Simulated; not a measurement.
# BaSe4S (built on the sites of a database entry of BaSO4): phonon inputs changed

Which inputs matter for the phonons of BaSe4S (built on the sites of a database entry of BaSO4), and which break the run?

Method: DFT PBEsol, scalar-relativistic, plane waves, norm-conserving pseudopotentials.

The structure was built from a prototype and need not be the compound's stable phase.

### 1. The structure

The structure is cubic, space group F-43m (No. 216). The conventional cell has a = 9.402 Å, b = 9.402 Å, c = 9.402 Å, α = 90.00°, β = 90.00°, γ = 90.00°. Nearest to Ba lie 12 Se at 3.87 Å. Nearest to S lie 4 Se at 2.24 Å. Nearest to Se lie 1 S at 2.24 Å and 3 Ba at 3.87 Å. Farther neighbours and most contacts between anions are not listed.

### 2. Zone-centre response

The cell comes from relaxations at this level that are not shown. The zone centre is the only wavevector solved here; it holds the modes that light can see, as far as symmetry allows. No field response is asked, since the mesh shows no gap.

Contents of input.yaml:

```yaml
crystal:
  lattice:
    - [0.0, 4.7011456415, 4.7011456415]
    - [4.7011456415, 0.0, 4.7011456415]
    - [4.7011456415, 4.7011456415, 0.0]
  atoms:
    - { symbol: Ba, position: [0.5, 0.5, 0.5] }
    - { symbol: S, position: [0.0, 0.0, 0.0] }
    - { symbol: Se, position: [0.1377626498, 0.1377626498, 0.1377626498] }
    - { symbol: Se, position: [0.5867120506, 0.1377626498, 0.1377626498] }
    - { symbol: Se, position: [0.1377626498, 0.5867120506, 0.1377626498] }
    - { symbol: Se, position: [0.1377626498, 0.1377626498, 0.5867120506] }
kpoints:
  mp_grid: { grid: [8, 8, 8] }
hamiltonian:
  xc: pbesol
  pseudopotentials: { kind: nc }
scf:
  occupations: { method: methfessel_paxton, width: 0.2 }
output:
  eigenvalues: true
phonons:
  method: dfpt
```

On the command line:

```console
dft run input.yaml --threads 8 --pin off --max-ram 14336MiB --backend cpu --events-out ev --progress --plain --runs-dir out
```

Numbers of over 12 decimals in the logs are rounded to 6 here.

Log:

```text
Engine: dft, aarch64-unknown-linux-gnu
Pseudopotentials: kind: nc
Pseudopotential: Ba, nc, valence charge 10, recommended cutoff 770 eV (normal), Ba.nc.paw (PseudoDojo's, or run here from an input of PseudoDojo's: the run reads no file of this project's for it)
Pseudopotential: S, nc, valence charge 6, recommended cutoff 707.496042 eV (normal), S.nc.paw (PseudoDojo's, or run here from an input of PseudoDojo's: the run reads no file of this project's for it)
Pseudopotential: Se, nc, valence charge 16, recommended cutoff 1170.089609 eV (normal), Se.nc.paw (PseudoDojo's, or run here from an input of PseudoDojo's: the run reads no file of this project's for it)
Functional definition: PBEsol
  exchange = pbesol_x
  correlation = pbesol_c
Crystal: 6 atoms, lattice volume = 207.798 Å³
Basis set: ecut = 1170.089609 eV, 18883 PW (Γ), exchange–correlation on 150×150×150 points (8 copies of the dense FFT grid, shifted against one another)
Bands: 48, of which v1, the nominal top of the filled ones, is band 40 counted from 1 (39 counted from 0)
Symmetry: 24 space group operations
k-points: 150 of 512 (irreducible under 2 space group operations, time reversal used)
Non-local potential: Ba, projectors of the file, l = 0: 2, l = 1: 2, l = 2: 2, l = 3: 2
Non-local potential: S, projectors of the file, l = 0: 2, l = 1: 2, l = 2: 2
Non-local potential: Se, projectors of the file, l = 0: 2, l = 1: 2, l = 2: 2
Initial density: superposition of atomic densities (chi_scale 0.1, normalization cell, long waves kept (reshape's long-wave potential 0.01 eV rms))
Initial wavefunctions: pseudopotential atomic-orbital guess
Functional: x = pbesol(κ = 0.804, μ = 0.123457), c = pbesol(β = 0.046)
SCF iter   1: F=—  HF=-14248.561557 eV  |F-HF|=—  |Δ(HF+E_count)|=         —  Δρ=4.07e-2  dr2=1.17e1  ethr=3.10e-3  ⟨swp⟩=20.2  Hψ=46330  notcnv=0  defer=12
preconditioner: auto → LDOS  [metal: Δε(μ)=0.007 eV  Ē_g=7.369 eV  σ=0.200 eV  W_gap=0.03  n_scr=58 (ndim 8)  ℏωp=14.6 eV  f_vac=0.156  D(μ)=3.54/eV (n_scr^D=14)  β→1.0]
SCF iter   2: F=—  HF=-14245.660925 eV  |F-HF|=—  |Δ(HF+E_count)|=    2.90e0  S|Δr|=    0.00e0  Δρ=1.05e-2  dr2=5.19e-1  ethr=3.10e-3  ⟨swp⟩=8.2  Hψ=19390  notcnv=0  defer=206
SCF iter   3: F=—  HF=-14245.535100 eV  |F-HF|=—  |Δ(HF+E_count)|=   1.26e-1  S|Δr|=    0.00e0  Δρ=3.02e-3  dr2=3.77e-2  ethr=6.48e-4  ⟨swp⟩=4.5  Hψ=12275  notcnv=0  defer=316
SCF iter   4: F=—  HF=-14245.524346 eV  |F-HF|=—  |Δ(HF+E_count)|=   1.08e-2  S|Δr|=    0.00e0  Δρ=6.00e-4  dr2=8.62e-4  ethr=4.71e-5  ⟨swp⟩=2.2  Hψ=9804  notcnv=0  defer=316
SCF iter   5: F=—  HF=-14245.524336 eV  |F-HF|=—  |Δ(HF+E_count)|=   1.01e-5  S|Δr|=    0.00e0  Δρ=1.11e-4  dr2=7.46e-5  ethr=1.08e-6  ⟨swp⟩=3.2  Hψ=12342  notcnv=0  defer=314
SCF iter   6: F=—  HF=-14245.524370 eV  |F-HF|=—  |Δ(HF+E_count)|=   3.39e-5  S|Δr|=    0.00e0  Δρ=1.95e-5  dr2=6.68e-7  ethr=9.33e-8  ⟨swp⟩=2.2  Hψ=9682  notcnv=0  defer=313
SCF iter   7: F=—  HF=-14245.524874 eV  |F-HF|=—  |Δ(HF+E_count)|=   5.05e-4  S|Δr|=    0.00e0  Δρ=4.21e-6  dr2=9.28e-8  ethr=8.35e-10  ⟨swp⟩=3.6  Hψ=15278  notcnv=0  defer=315
SCF iter   8: F=—  HF=-14245.524874 eV  |F-HF|=—  |Δ(HF+E_count)|=   3.14e-8  S|Δr|=    0.00e0  Δρ=7.00e-7  dr2=2.10e-9  ethr=1.16e-10  ⟨swp⟩=2.1  Hψ=9967  notcnv=0  defer=315
SCF iter   9: F=—  HF=-14245.524874 eV  |F-HF|=—  |Δ(HF+E_count)|=  4.18e-10  S|Δr|=    0.00e0  Δρ=1.00e-7  dr2=4.63e-11  ethr=2.63e-12  ⟨swp⟩=3.8  Hψ=12942  notcnv=0  defer=315
SCF iter  10: F=-14245.524874 eV  HF=-14245.524874 eV  |F-HF|=1.82e-12  |Δ(HF+E_count)|=  2.36e-11  S|Δr|=    0.00e0  Δρ=1.64e-8  dr2=4.20e-13  ethr=1.00e-12  ⟨swp⟩=29.0  Hψ=66263  notcnv=0
SCF 1 converged in 10 iterations: F = -14245.524874 eV  dr2 = 4.20e-13
DFPT response loops at Γ: preconditioner auto → none (partly filled bands, converged f_vac=0.202); β = 0.50; Broyden in place of MSR1
the run's response loops start from zero, take more passes and end by a threshold: the memory limit or budget leaves too little room for the subspace of the ground state's own states beside the solves, or none could be made (phonons.method)
SCF converged after 10 iterations
Stability not checked: this state was not tested for a lower state beside it, because cold or Methfessel-Paxton smearing, or corrected tetrahedra, fill the levels in a way that the test cannot read (fill_not_monotonic; see scf.lower_state_search)
Free energy (F): -14245.524874 eV
Harris-Foulkes:  -14245.524874 eV  (|F-HF|=1.82e-12)
Internal energy: -14245.519714 eV  (E = F + TS)
E sigma→0 (E₀):  -14245.523584 eV
Entropy (-TS):   -0.005160 eV (-0.860 meV/atom)
Fermi energy:    5.822802 eV
Step filling:    the computed levels leave a gap of 0.0000 eV = 0.0 smearing widths at the electron count; against every level under it full and every level over it empty, smearing changes F+E_penalty+E_count by -5.273 meV and its σ→0 estimate by -3.983 meV
--- Per-component energies (eV) ---
  E_band       = -1782.028158
  E_kinetic    = 8813.067564
  E_local      = -13993.357232  (includes V_loc(G=0)·N_el)
  E_nonlocal   = -5572.184451
  E_hartree    = 5517.499358
  E_xc         = -2871.306955
  E_vxc        = -2064.552735  (∫ρ·V_xc dr)
  E_ewald      = -6139.237997
  E_smearing   = -0.005160  (= −TS)
  E_closure    = 0.000000  (closes the sum)
  Σ components = -14245.524874   (vs F -14245.524874, Δ=0.00e0)
--- Band table (eV; the first three rows and the last of 150) ---
  k-point 0: bands = [... 36 lower, 4.3723, 4.3723, 6.0426, 6.0426, 6.0426, 7.6671, 7.6671, 7.6671, ... 4 higher]
  k-point 1: bands = [... 36 lower, 4.2942, 4.5435, 5.8106, 5.8106, 6.0460, 7.6483, 7.8793, 7.8793, ... 4 higher]
  k-point 2: bands = [... 36 lower, 4.0549, 4.8747, 5.4345, 5.4345, 6.0544, 7.7211, 8.2043, 8.2043, ... 4 higher]
  k-point 149: bands = [... 36 lower, 3.3920, 5.1138, 5.1138, 5.3166, 6.0664, 8.0291, 8.2354, 8.4397, ... 4 higher]
--- Phonons (Γ-DFPT): 3 representative perturbations + reference, on 150 of 512 k-points (Σ response iterations 26) ---
  k mesh reduced under 2 symmetry operations, with k and −k counted as one. Each operation leaves every solved perturbation unchanged. A smaller set is not used because it would not reduce the number of displacements times k-points to solve
  ASR residual: 4.128e-5 → 0.000e0 eV/Å²; symmetrization residual: 1.084e-5 eV/Å²
  ASR residual per site (eV/Å²): 1.59e-5 6.90e-6 4.13e-5 4.13e-5 4.13e-5 4.13e-5
  Γ frequencies (cm⁻¹): -120.15 -120.15 -120.15 -53.22 -53.22 -53.22 0.00 0.00 0.00 46.23 46.23 46.23 55.88 55.88 187.48 318.16 318.16 318.16
  non-analytic LO–TO correction: not included (Born effective charges unavailable; polar crystals: no LO–TO splitting at Γ)
```

It took 14 min on 8 threads of Arm Neoverse V2, shared host; peak memory 13 GiB; 1.9 h of CPU time.

This step gave:

```
volume per atom                                         : 34.63 Å³
gap on the k-mesh                                       : 0 eV
sum-rule residual before enforcement                    : 4.13e-5 eV/Å²
point group                                             : -43m
highest optical mode at the zone centre (no LO-TO term) : 318.2 cm⁻¹
lowest optical zone-centre mode                         : -120.2 cm⁻¹
```

Patterns of degenerate modes are one choice out of their space. The modes at Γ (shares of kinetic energy by element, %) (negative means imaginary):

| mode | frequency (cm⁻¹) | symmetry | Ba % | S % | Se % |
| --- | --- | --- | --- | --- | --- |
| 1 | -120.2 | T1 | 0 | 0 | 100 |
| 2 | -120.2 | T1 | 0 | 0 | 100 |
| 3 | -120.2 | T1 | 0 | 0 | 100 |
| 4 | -53.2 | T2 | 53 | 0 | 47 |
| 5 | -53.2 | T2 | 53 | 0 | 47 |
| 6 | -53.2 | T2 | 53 | 0 | 47 |
| 7 | 0.0 | acoustic | 28 | 7 | 65 |
| 8 | 0.0 | acoustic | 28 | 7 | 65 |
| 9 | 0.0 | acoustic | 28 | 7 | 65 |
| 10 | 46.2 | T2 | 19 | 6 | 75 |
| 11 | 46.2 | T2 | 19 | 6 | 75 |
| 12 | 46.2 | T2 | 19 | 6 | 75 |
| 13 | 55.9 | E | 0 | 0 | 100 |
| 14 | 55.9 | E | 0 | 0 | 100 |
| 15 | 187.5 | A1 | 0 | 0 | 100 |
| 16 | 318.2 | T2 | 0 | 87 | 13 |
| 17 | 318.2 | T2 | 0 | 87 | 13 |
| 18 | 318.2 | T2 | 0 | 87 | 13 |

Displacements in mode 3 (-120.2 cm⁻¹), the largest set to 1:
```
Ba1  0.00  0.00  0.00
S2   0.00  0.00  0.00
Se3 -0.53  1.00 -0.47
Se4  0.53 -0.41  0.94
Se5 -0.06 -1.00 -0.94
Se6  0.06  0.41  0.47
```

Displacements in mode 5 (-53.2 cm⁻¹), the largest set to 1:
```
Ba1  0.00 -0.35  1.00
S2   0.00  0.04 -0.12
Se3  0.21  0.47 -0.54
Se4 -0.21  0.47 -0.54
Se5  0.43 -0.17 -0.31
Se6 -0.44 -0.17 -0.31
```

Before it was imposed, the acoustic sum rule was missed by 4.1e-5 eV/Å². Small misses are needed for a sound result but don't prove that mesh and cutoff are converged. The lowest optical mode is imaginary, 120.2i cm⁻¹, so the energy falls along it.

### 3. Test: three SCF iterations

The change under test: three SCF iterations. The ground state may not be reached.

Edit input.yaml of step 2 so:

```diff
@@ -19,2 +19,3 @@
   occupations: { method: methfessel_paxton, width: 0.2 }
+  max_iter: 3
 output:
```

Log:

```text
[... 8 set-up lines as in the run before ...]
Crystal: 6 atoms, lattice volume = 207.798 Å³
Basis set: ecut = 1170.089609 eV, 18883 PW (Γ), exchange–correlation on 150×150×150 points (8 copies of the dense FFT grid, shifted against one another)
Bands: 48, of which v1, the nominal top of the filled ones, is band 40 counted from 1 (39 counted from 0)
[... 1 set-up line as in the run before ...]
k-points: 150 of 512 (irreducible under 2 space group operations, time reversal used)
[... 6 set-up lines as in the run before ...]
SCF iter   1: F=—  HF=-14248.584548 eV  |F-HF|=—  |Δ(HF+E_count)|=         —  Δρ=4.10e-2  dr2=1.19e1  ethr=3.10e-3  ⟨swp⟩=34.3  Hψ=123735  notcnv=0
preconditioner: auto → LDOS  [metal: Δε(μ)=0.015 eV  Ē_g=7.367 eV  σ=0.200 eV  W_gap=0.06  n_scr=58 (ndim 8)  ℏωp=14.6 eV  f_vac=0.156  D(μ)=3.52/eV (n_scr^D=14)  β→1.0]
```

Wall time 76 s (8 threads); peak memory 4.2 GiB.

The run was cut off at its time limit.

The program's message: “Warning: RAYON_NUM_THREADS=8 ignor”

The fault put into the input: too few SCF iterations.

### 4. Summary of results

* highest optical mode at the zone centre (no LO-TO term), base: 318 cm⁻¹
* lowest optical zone-centre mode, base: -120 cm⁻¹

With three SCF iterations the run was stopped at its time limit after 76 s, which says nothing on the setting. The base run itself has imaginary modes: it ran to its end, but the structure is not a minimum. With no gap, or one that is small against the smearing, the frequencies hang on the k mesh and the smearing, most of all near Kohn anomalies. A semilocal functional can close a gap that the real compound would have, so the metallic treatment may be an artefact of the level. Spin-orbit coupling is left out, which can matter for the heavy elements here. The starting cell was built on a prototype and not taken from a measurement, so the phase need not exist. These are harmonic frequencies at zero temperature: anharmonic shifts, linewidths and thermal expansion are left out.

[Logs are printed without paths, hosts, clocks, repeated set-up lines and the standing remarks that a program may print on its own settings, such as how far it seeks lower states.]

[Hosts, paths, dates, database ids (printed as entryN), source tags and the programs' standing remarks are cut or masked in the printed files.]
